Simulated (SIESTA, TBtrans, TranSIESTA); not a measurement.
# 9 atomic layers of AlAs(001), As-terminated, between Au(100) leads (relaxed at zero bias, lead layers held): electron transport, part 3 of 5

How does 9 atomic layers of AlAs(001), As-terminated, between Au(100) leads (relaxed at zero bias, lead layers held) carry current as the voltage rises? The current runs along the third cell vector; the first and last atoms are layers of the leads.

SIESTA 5.4.2, TranSIESTA 5.4.2 and TBtrans 5.4.2; PBE, numerical atomic orbitals (SZP), PseudoDojo norm-conserving files converted to PSML; Green functions with half-infinite leads (the session's first sound run).

So far. Step 3 (Bulk run of the lead): SIESTA lists orbital radii in bohr. The longest on the lead's atoms, 6.13 bohr, is 3.24 Å, so two such orbitals overlap up to 6.49 Å; the nearest atoms of layers two apart are 10.63 Å apart. The projectors of the pseudopotentials let the Hamiltonian reach a little farther than the overlap. Step 4 (The junction at zero bias, case first run): The open region is not held to a fixed charge; it ends 0.032 electron over neutrality, which can shift levels.

## (5) Transmission at zero bias, case first run

This step: PBE, numerical atomic orbitals (SZP), PseudoDojo norm-conserving files converted to PSML; open system by non-equilibrium Green functions (TBtrans 5.4.2).

With the Hamiltonian fixed, the transmission follows on an energy grid along the real axis; no further self-consistency is needed.

TBT.fdf reads:

```
TS.Voltage 0 eV
%block TBT.k
  12 0 0 0.0
  0 12 0 0.0
  0 0 1 0.0
%endblock TBT.k
%block TBT.Contour.line
  from -1.02 eV to 1.02 eV
  delta 0.04 eV
  method mid-rule
%endblock TBT.Contour.line
TBT.T.Bulk true
TBT.DOS.Gf true
TBT.T.Eig 0
TBT.Elecs.Eta 0.0001 eV
%include DEV.fdf
```

On the command line:

```
> OMP_NUM_THREADS=1 mpirun -n 4 tbtrans TBT.fdf > main.tbt0.out
```

Log:

```text
[set-up: chosen lines alone; mixer, timer, moment and ruler lines and repeats of a warning are left out throughout]
                           *  WELCOME TO TBtrans  *
reinit: Reading from file TBT.fdf
reinit: System Label: DEV
tbt: Number of transport k-points = 74
tbt: Electronic temperature (reference)             =  300.0000 K
tbt: No applied bias
tbt:           >> Electrodes <<
tbt: >> Left
tbt:   Chemical shift                               =    0.000000 eV
tbt:   Electronic temperature                       =  300.000000 K
tbt:   Electrode self-energy imaginary Eta          =  0.1000E-03 eV
tbt: >> Right
tbt:   Chemical shift                               =    0.000000 eV
tbt:   Electronic temperature                       =  300.000000 K
tbt:   Electrode self-energy imaginary Eta          =  0.1000E-03 eV
ts:              >> TBtrans contour <<
 Left principal cell is perfect!
 Right principal cell is perfect!
Region (19): [A]-device
  [ 9 -- 27 ]
  [ 1 -- 8 ]
  [ 9 -- 14 ]
  [ 28 -- 35 ]
  [ 21 -- 27 ]
Region (4): [TRI] device region
tbt: [memory] sum of electrode and sparse: 6.844 MB
tbt: Estimated file size of DEV.TBT.nc: 6.444 MB
[...]
Currents (ensure entire Fermi function window):
Left -> Right, V [V] / I [A]:  0.00000     V /  0.00000     A
Left -> Right, V [V] / P [W]:  0.00000     V /  0.00000     W
```

The job ended after 1.9 min (4 MPI ranks of Arm Neoverse V2, shared host; peak memory 0.19 GiB).

This step gave:

```yaml
transmission_at_the_fermi_level: 0.01737
open_channels_of_the_lead: 1.868
conductance: 0.01926 G₀
conductance_per_area: 8.58e12 S/m²
```

One spin. Transmission against energy, zero at the Fermi level:

energy (eV), transmission and a bar from the least value:
```
   -1.000      0.051 ############
   -0.960      0.048 ###########
   -0.880      0.038 #######
   -0.840      0.030 ####
   -0.800      0.025 ###
   -0.720      0.020 #
   -0.680      0.020 #
   -0.640      0.021 #
   -0.560      0.024 ##
   -0.520      0.023 ##
   -0.440      0.030 #####
   -0.400      0.044 ##########
   -0.360      0.033 ######
   -0.280      0.028 ####
   -0.240      0.040 ########
   -0.200      0.039 ########
   -0.120      0.022 ##
   -0.080      0.021 #
   -0.040      0.018 
    0.000      0.017 
    0.040      0.019 #
    0.080      0.030 ####
    0.120      0.021 #
    0.200      0.034 ######
    0.240      0.027 ###
    0.280      0.040 ########
    0.360      0.027 ###
    0.400      0.027 ###
    0.440      0.027 ####
    0.520      0.029 ####
    0.560      0.030 #####
    0.640      0.036 #######
    0.680      0.041 ########
    0.720      0.047 ###########
    0.800      0.067 ##################
    0.840      0.071 ###################
    0.880      0.080 ######################
    0.960      0.101 ##############################
    1.000      0.090 ##########################
```

At the mean Fermi level; k in fractions of b1, b2. Transmission by k, the first 40 of 74 rows:

| k1 | k2 | weight | t |
| --- | --- | --- | --- |
| -0.4167 | 0 | 0.01389 | 0.08166 |
| -0.3333 | 0 | 0.01389 | 0.06504 |
| -0.25 | 0 | 0.01389 | 0.05502 |
| -0.1667 | 0 | 0.01389 | 0.03916 |
| -0.08333 | 0 | 0.01389 | 0.07244 |
| 0 | 0 | 0.006944 | 0.2528 |
| 0.5 | 0 | 0.006944 | 0.09407 |
| -0.4167 | 0.08333 | 0.01389 | 0.01765 |
| -0.3333 | 0.08333 | 0.01389 | 0.01348 |
| -0.25 | 0.08333 | 0.01389 | 0.008414 |
| -0.1667 | 0.08333 | 0.01389 | 0.01519 |
| -0.08333 | 0.08333 | 0.01389 | 0.02771 |
| 0 | 0.08333 | 0.01389 | 0.0727 |
| 0.08333 | 0.08333 | 0.01389 | 0.02771 |
| 0.1667 | 0.08333 | 0.01389 | 0.01519 |
| 0.25 | 0.08333 | 0.01389 | 0.008414 |
| 0.3333 | 0.08333 | 0.01389 | 0.01348 |
| 0.4167 | 0.08333 | 0.01389 | 0.01765 |
| 0.5 | 0.08333 | 0.01389 | 0.02088 |
| -0.4167 | 0.1667 | 0.01389 | 4.01e-4 |
| -0.3333 | 0.1667 | 0.01389 | 0.001487 |
| -0.25 | 0.1667 | 0.01389 | 0.002828 |
| -0.1667 | 0.1667 | 0.01389 | 0.00373 |
| -0.08333 | 0.1667 | 0.01389 | 0.01539 |
| 0 | 0.1667 | 0.01389 | 0.04027 |
| 0.08333 | 0.1667 | 0.01389 | 0.01539 |
| 0.1667 | 0.1667 | 0.01389 | 0.00373 |
| 0.25 | 0.1667 | 0.01389 | 0.002828 |
| 0.3333 | 0.1667 | 0.01389 | 0.001487 |
| 0.4167 | 0.1667 | 0.01389 | 4.01e-4 |
| 0.5 | 0.1667 | 0.01389 | 0.001837 |
| -0.4167 | 0.25 | 0.01389 | 0.005102 |
| -0.3333 | 0.25 | 0.01389 | 0.002867 |
| -0.25 | 0.25 | 0.01389 | 3.15e-4 |
| -0.1667 | 0.25 | 0.01389 | 0.002815 |
| -0.08333 | 0.25 | 0.01389 | 0.007083 |
| 0 | 0.25 | 0.01389 | 0.05172 |
| 0.08333 | 0.25 | 0.01389 | 0.007083 |
| 0.1667 | 0.25 | 0.01389 | 0.002815 |
| 0.25 | 0.25 | 0.01389 | 3.15e-4 |

Mulliken DOS an atom, one spin over height of the atomic layer and energy from the Fermi level.

Ten even steps from '_' (0.015 states/eV) to '@' (0.336 states/eV), each cell a mean:
```
--::----..::__::..----::----
--::--::__________::::::----
--::::::__________::::::----
--::::..__________..::::----
--::::..__________..::::----
--::::..__________..::::--::
==----..__________..--::--==
----**..__________..##------
--==@@::__________::@@==----
----++..__________..++------
----**..__________..**------
----++..__________..++------
----##..__________..##------
--==##..__________..##------
--==**..__________..##==----
--==%%....______....%%==----
----**....______....**------
----++..________....++----::
----++....______....++----::
--==**....______....**==----
==++%%....______....##====--
====**....______....**==--==
```
Columns: height of the atomic layer (Å) from 9.33 to 30.0 (not evenly spaced); rows upwards: energy from the Fermi level (eV) from -1 to 1.

One spin. Table of open channels of the lead by energy, zero at the Fermi level:

energy (eV), open channels of the lead and a bar from the least value:
```
   -1.000       1.62 
   -0.920       1.62 
   -0.880       1.62 
   -0.800       1.67 ###
   -0.720       1.67 ###
   -0.640       1.70 #####
   -0.600       1.70 #####
   -0.520       1.76 ########
   -0.440       1.78 ##########
   -0.360       1.78 ##########
   -0.320       1.76 ########
   -0.240       1.81 ############
   -0.160       1.81 ############
   -0.120       1.92 ##################
   -0.040       1.92 ##################
    0.000       1.87 ###############
    0.040       1.87 ###############
    0.120       1.87 ###############
    0.160       1.92 ##################
    0.240       1.92 ##################
    0.320       1.92 ##################
    0.360       1.92 ##################
    0.440       1.98 ######################
    0.520       1.92 ##################
    0.600       1.98 ######################
    0.640       1.98 ######################
    0.720       2.01 #######################
    0.800       2.01 #######################
    0.880       2.01 #######################
    0.920       2.06 ###########################
    1.000       2.12 ##############################
```

One spin; device region. Table of density of states, device by energy, zero at the Fermi level; read off at these points:

energy (eV), density of states, device (states/eV) and a bar from the least value:
```
   -1.000       2.36 ####################
   -0.920       2.44 ######################
   -0.880       2.81 ##############################
   -0.800       2.08 ##############
   -0.720       1.94 ##########
   -0.600       1.79 #######
   -0.520       1.96 ###########
   -0.440       2.28 ##################
   -0.400       2.43 #####################
   -0.320       2.22 #################
   -0.240       2.15 ###############
   -0.160       1.88 #########
   -0.120       2.34 ###################
   -0.040       1.86 #########
    0.000       1.67 ####
    0.040       1.87 #########
    0.160       1.80 #######
    0.200       2.45 ######################
    0.240       2.00 ############
    0.280       2.60 #########################
    0.320       2.00 ############
    0.440       1.80 #######
    0.520       1.48 
    0.600       1.57 ##
    0.720       1.62 ###
    0.800       1.73 ######
    0.920       1.78 #######
    1.000       1.91 ##########
```

The conductance is 0.0193 G0. That is a thermal mean; T at the Fermi level itself gives 0.0174 G0, and T(E) is not smooth near it. By hand: With G0 = 2e²/h = 77.48 µS, G = 0.0193 × 77.48 µS = 1.49 µS, a resistance of 670 kΩ a cell. Per area that is a resistance of 0.117 Ω µm². The largest transmission lies at normal incidence, 0.25.

## (6) Self-consistent junction under bias, bias 0.2 V

This step: PBE, numerical atomic orbitals (SZP), PseudoDojo norm-conserving files converted to PSML; open system by non-equilibrium Green functions (TranSIESTA 5.4.2).

The lower lead's level is set to +0.1 eV and the upper one's to -0.1 eV. The run starts from the density of the voltage before, since a large jump in bias often fails to converge.

DEV.fdf reads:

```
SystemLabel DEV
NumberOfAtoms 35
NumberOfSpecies 3
%block ChemicalSpeciesLabel
  1 79 Au
  2 33 As
  3 13 Al
%endblock ChemicalSpeciesLabel
LatticeConstant 1.0 Ang
%block LatticeVectors
  4.170000 0.000000 0.000000
  0.000000 4.170000 0.000000
  0.000000 0.000000 39.384954
%endblock LatticeVectors
AtomicCoordinatesFormat Ang
%block AtomicCoordinatesAndAtomicSpecies
  0.000000 0.000000 1.042500 1
  2.085000 2.085000 1.042500 1
  2.085000 0.000000 3.127500 1
  0.000000 2.085000 3.127500 1
  0.000000 0.000000 5.212500 1
  2.085000 2.085000 5.212500 1
  2.085000 0.000000 7.297500 1
  0.000000 2.085000 7.297500 1
  0.000000 0.000000 9.344713 1
  2.085000 2.085000 9.312136 1
  2.085000 -0.000000 11.274263 1
  -0.000000 2.085000 11.512539 1
  0.000000 0.000000 13.144156 2
  2.085000 -0.000000 14.495861 3
  2.085001 2.084999 15.870518 2
  0.000000 2.085000 17.261350 3
  0.000000 0.000000 18.649877 2
  2.085000 0.000000 20.039005 3
  2.085000 2.085000 21.430890 2
  0.000000 2.085000 22.807973 3
  -0.000000 0.000000 24.164821 2
  2.085000 -0.000000 25.798766 1
  0.000000 2.085000 26.044475 1
  -0.000000 0.000000 27.984976 1
  2.085000 2.085000 28.004647 1
  2.085000 -0.000000 30.044117 1
  -0.000000 2.085000 30.039044 1
  0.000000 0.000000 32.087454 1
  2.085000 2.085000 32.087454 1
  2.085000 0.000000 34.172454 1
  0.000000 2.085000 34.172454 1
  0.000000 0.000000 36.257454 1
  2.085000 2.085000 36.257454 1
  2.085000 0.000000 38.342454 1
  0.000000 2.085000 38.342454 1
%endblock AtomicCoordinatesAndAtomicSpecies
XC.Functional GGA
XC.Authors PBE
PAO.BasisSize SZP
PAO.EnergyShift 0.01 Ry
PAO.SplitNorm 0.15
Mesh.Cutoff 300 Ry
ElectronicTemperature 300 K
Spin non-polarized
MaxSCFIterations 120
SCF.MustConverge true
SCF.DM.Tolerance 0.002
SCF.H.Tolerance 0.03 eV
TS.SCF.DM.Tolerance 0.0001
TS.SCF.H.Tolerance 3.675e-04 Ry
SCF.Mixer.Method Pulay
SCF.Mixer.Weight 0.05
SCF.Mixer.History 4
WriteMullikenPop 1
%block kgrid.MonkhorstPack
  6 0 0 0.0
  0 6 0 0.0
  0 0 2 0.0
%endblock kgrid.MonkhorstPack
%block TS.Elecs
  Left
  Right
%endblock TS.Elecs
%block TS.Elec.Left
  HS ELEC.TSHS
  DM-init bulk
  chemical-potential Left
  semi-inf-direction -A3
  electrode-position 1
  bulk true
  Eta 0.0001 eV
  Out-of-core true
  tbt.Out-of-core false
%endblock TS.Elec.Left
%block TS.Elec.Right
  HS ELEC.TSHS
  DM-init bulk
  chemical-potential Right
  semi-inf-direction +A3
  electrode-position end -1
  bulk true
  Eta 0.0001 eV
  Out-of-core true
  tbt.Out-of-core false
%endblock TS.Elec.Right
%block TS.ChemPots
  Left
  Right
%endblock TS.ChemPots
%block TS.ChemPot.Left
  mu V/2
  contour.eq
    begin
      C-Left
      T-Left
    end
%endblock TS.ChemPot.Left
%block TS.Contour.C-Left
  part circle
  from -130.0 eV + V/2 to -10 kT + V/2
  points 40
  method g-legendre
%endblock TS.Contour.C-Left
%block TS.Contour.T-Left
  part tail
  from prev to inf
  points 10
  method g-fermi
%endblock TS.Contour.T-Left
%block TS.ChemPot.Right
  mu -V/2
  contour.eq
    begin
      C-Right
      T-Right
    end
%endblock TS.ChemPot.Right
%block TS.Contour.C-Right
  part circle
  from -130.0 eV - V/2 to -10 kT - V/2
  points 40
  method g-legendre
%endblock TS.Contour.C-Right
%block TS.Contour.T-Right
  part tail
  from prev to inf
  points 10
  method g-fermi
%endblock TS.Contour.T-Right
TS.Elecs.Neglect.Principal true
TS.Contours.Eq.Pole 2.5 eV
%block TS.Contours.nEq
  neq
%endblock TS.Contours.nEq
%block TS.Contour.nEq.neq
  part line
  from -|V|/2 - 5 kT to |V|/2 + 5 kT
  delta 0.02 eV
  method mid-rule
%endblock TS.Contour.nEq.neq
Diag.ParallelOverK true
SaveElectrostaticPotential true
DM.UseSaveDM true
SolutionMethod transiesta
TS.Voltage 0.2 eV
TS.SCF.dQ.Converge false
TS.Contours.nEq.Eta 0.005 eV
```

On the command line:

```
> OMP_NUM_THREADS=1 mpirun -n 4 siesta DEV.fdf > main.scf0.2.out
```

Log:

```text
[set-up: chosen lines alone; mixer, timer, moment and ruler lines and repeats of a warning are left out throughout]
                           *  WELCOME TO SIESTA  *
reinit: Reading from file DEV.fdf
reinit: System Label: DEV
Semicore shell(s) with  8 electrons included in the valence for Au
Semicore shell(s) with 10 electrons included in the valence for As
# WARNING: This information might be incomplete!
siesta: System type = bulk
initatomlists: Number of atoms, orbitals, and projectors:     35   444   812
redata: Spin configuration                          = none
redata: Mesh Cutoff                                 =   300.0000 Ry
redata: Max. number of SCF Iter                     =      120
Total number of electrons:   581.000000
siesta: k-grid: Number of k-points = 46
Electrode: Left has very few k-points in the semi-infinite direction, at least 20 is recommended.
ts: Voltage                                         =    0.2000 Volts
ts: Electronic temperature                          =  300.000000 K
ts: Solution method                                 =    BTD
ts:           >> Electrodes <<
ts: >> Left
ts:   Semi-infinite direction for electrode         = negative wrt. E3
ts:   Chemical shift                                =    0.100000 eV
ts:   Electronic temperature                        =  300.000000 K
ts:   Bulk H, S in electrode region                 =    T
ts: >> Right
ts:   Semi-infinite direction for electrode         = positive wrt. E3
ts:   Chemical shift                                =   -0.100000 eV
ts:   Electronic temperature                        =  300.000000 K
ts:   Bulk H, S in electrode region                 =    T
ts:            >> Residual contour <<
ts:    Number of poles                              =   16
ts:    Number of poles                              =   16
ts:          >> Equilibrium contour <<
ts:         >> non-Equilibrium contour <<
 Left principal cell is perfect!
 Right principal cell is perfect!
Attempting to read DM, EDM from TSDE file... Succeeded...
                     *  WELCOME TO TRANSIESTA  *
InitMesh: MESH = 48 x 48 x 432 = 995328
InitMesh: Mesh cutoff (required, used) =   300.000   332.513 Ry
[...]
transiesta: Charge distribution, target =    581.00000
Total charge                  [Q]  :    581.03255
Device                        [D]  :    275.59859
Left                          [E1] :   150.56378
Left                 / device [C1] :     1.43507
Right                         [E2] :   150.56378
Right                / device [C2] :     1.43511
Other                         [O]  :      1.43622
Excess charge                [dQ]  :  3.25531E-02
ts-q:         D        E1        C1        E2        C2         dQ
ts-q:   275.580   150.564     1.440   150.564     1.427  0.107E-01
[...]
iscf     Eharris(eV)        E_KS(eV)     FreeEng(eV)     dDmax    Ef(eV) dHmax(eV)
ts-scf:    1  -138972.492920  -138973.240166  -138973.240166  0.012796 -2.310715  3.894011
ts-q:   275.751   150.564     1.405   150.564     1.466  0.186E+00
ts-scf:    2  -138961.365392  -138970.410406  -138970.410406  0.032602 -2.310715 14.835199
ts-q:   275.551   150.564     1.432   150.564     1.434 -0.206E-01
ts-scf:    3  -138972.768014  -138973.450156  -138973.450156  0.029115 -2.310715  0.708840
ts-q:   275.592   150.564     1.434   150.564     1.435  0.242E-01
ts-scf:    4  -138973.775460  -138973.612694  -138973.612694  0.002925 -2.310715  0.178602
ts-q:   275.600   150.564     1.435   150.564     1.434  0.327E-01
ts-scf:    5  -138973.673951  -138973.643599  -138973.643599  0.003252 -2.310715  0.068264
ts-q:   275.598   150.564     1.435   150.564     1.435  0.307E-01
ts-scf:    6  -138973.637979  -138973.640810  -138973.640810  0.000853 -2.310715  0.025160
ts-q:   275.598   150.564     1.435   150.564     1.435  0.316E-01
ts-scf:    7  -138973.653065  -138973.646925  -138973.646925  0.000348 -2.310715  0.008996
ts-q:   275.598   150.564     1.435   150.564     1.435  0.315E-01
ts-scf:    8  -138973.646431  -138973.646691  -138973.646691  0.000238 -2.310715  0.012231
ts-q:   275.598   150.564     1.435   150.564     1.435  0.318E-01
ts-scf:    9  -138973.651635  -138973.649153  -138973.649153  0.000115 -2.310715  0.003533
ts-q:   275.599   150.564     1.435   150.564     1.435  0.320E-01
ts-scf:   10  -138973.651636  -138973.650392  -138973.650392  0.000123 -2.310715  0.003118
ts-q:   275.598   150.564     1.435   150.564     1.435  0.318E-01
ts-scf:   11  -138973.649151  -138973.649773  -138973.649773  0.000071 -2.310715  0.002929
SCF Convergence by DM+H criterion
max |DM_out - DM_in|         :     0.0000709633
max |H_out - H_in|      (eV) :     0.0029287277
     Q(TS) - Q(dev)          :     0.0318338789
SCF cycle converged after 11 iterations
[...]
siesta: E_KS(eV) =          -119483.7492
[...]
Max    0.957388    constrained
[...]
Max    0.957388    constrained
[...]
transiesta: Charge distribution, target =    581.00000
Total charge                  [Q]  :    581.03183
Device                        [D]  :    275.59847
Left                          [E1] :   150.56378
Left                 / device [C1] :     1.43476
Right                         [E2] :   150.56378
Right                / device [C2] :     1.43483
Other                         [O]  :      1.43622
Excess charge                [dQ]  :  3.18339E-02
[...]
siesta: Final energy (eV):
siesta:  Band Struct. =  -18927.273202
siesta:       Kinetic =   40411.414086
siesta:       Hartree =  189726.036688
siesta:         Edftu =       0.000000
siesta:       Eso     =       0.000000
siesta:    Ext. field =       0.000000
siesta:         Exch. =  -20494.993477
siesta:         Corr. =   -1252.699776
siesta:     Bulk bias =       0.000000
siesta:   Exch.-corr. =  -21747.693254
siesta:  Ion-electron = -423296.533854
siesta:       Ion-ion =   95423.027181
siesta:       Ekinion =       0.000000
siesta: D3 dispersion =       0.000000
siesta:         Total = -119483.749152
ts:         E-dN  =      -3.673137
ts:     Band Stru =   -8651.794700
ts:       Kinetic =   22007.832518
ts:      Ion-elec = -424382.852906
ts:         Total = -138973.649773
siesta:         Fermi =      -2.310715
[...]
WARNING: BASIS_ENTHALPY and BASIS_HARRIS_ENTHALPY files are deprecated. They will be removed in future releases.
[...]
Job completed
Job completed
```

Elapsed: 2.5 min, on 4 MPI ranks; peak memory 1.2 GiB.

Electrostatic, planar mean. Table of potential energy less that at 0 V, bias 0.2 V by z:

```csv
z (Å),"potential energy less that at 0 V, bias 0.2 V (eV)"
0,0.1
1,0.100
2,0.100
3,0.100
4,0.100
5,0.101
6,0.101
7,0.101
8,0.100
9,0.0994
10,0.0991
11,0.0974
12,0.0925
13,0.0869
14,0.0787
15,0.0647
16,0.0509
17,0.0320
18,0.00872
19,-0.00832
20,-0.0282
21,-0.0487
22,-0.0630
23,-0.0775
24,-0.0883
25,-0.0946
26,-0.0982
27,-0.101
28,-0.100
29,-0.100
30,-0.101
31,-0.101
32,-0.101
33,-0.101
34,-0.101
35,-0.101
36,-0.101
37,-0.101
38,-0.101
39,-0.100
```

The open region is not held to a fixed charge; it ends 0.032 electron over neutrality, which can shift levels. Between means over 1.5 Å inside either lead (below z = 11.5 and above 28.0 Å) the potential energy changes by 99.0 % of the bias.

(Continued in part 4 of 5.)

[Logs are printed without paths, hosts, clocks, repeated set-up lines and the standing remarks that a program may print on its own settings, such as how far it seeks lower states.]

[Hosts, paths, dates, database ids (printed as entryN), source tags and the programs' standing remarks are cut or masked in the printed files.]

[The hand estimate by Mott's formula is printed only where it lies within 25 % of the full integral.]
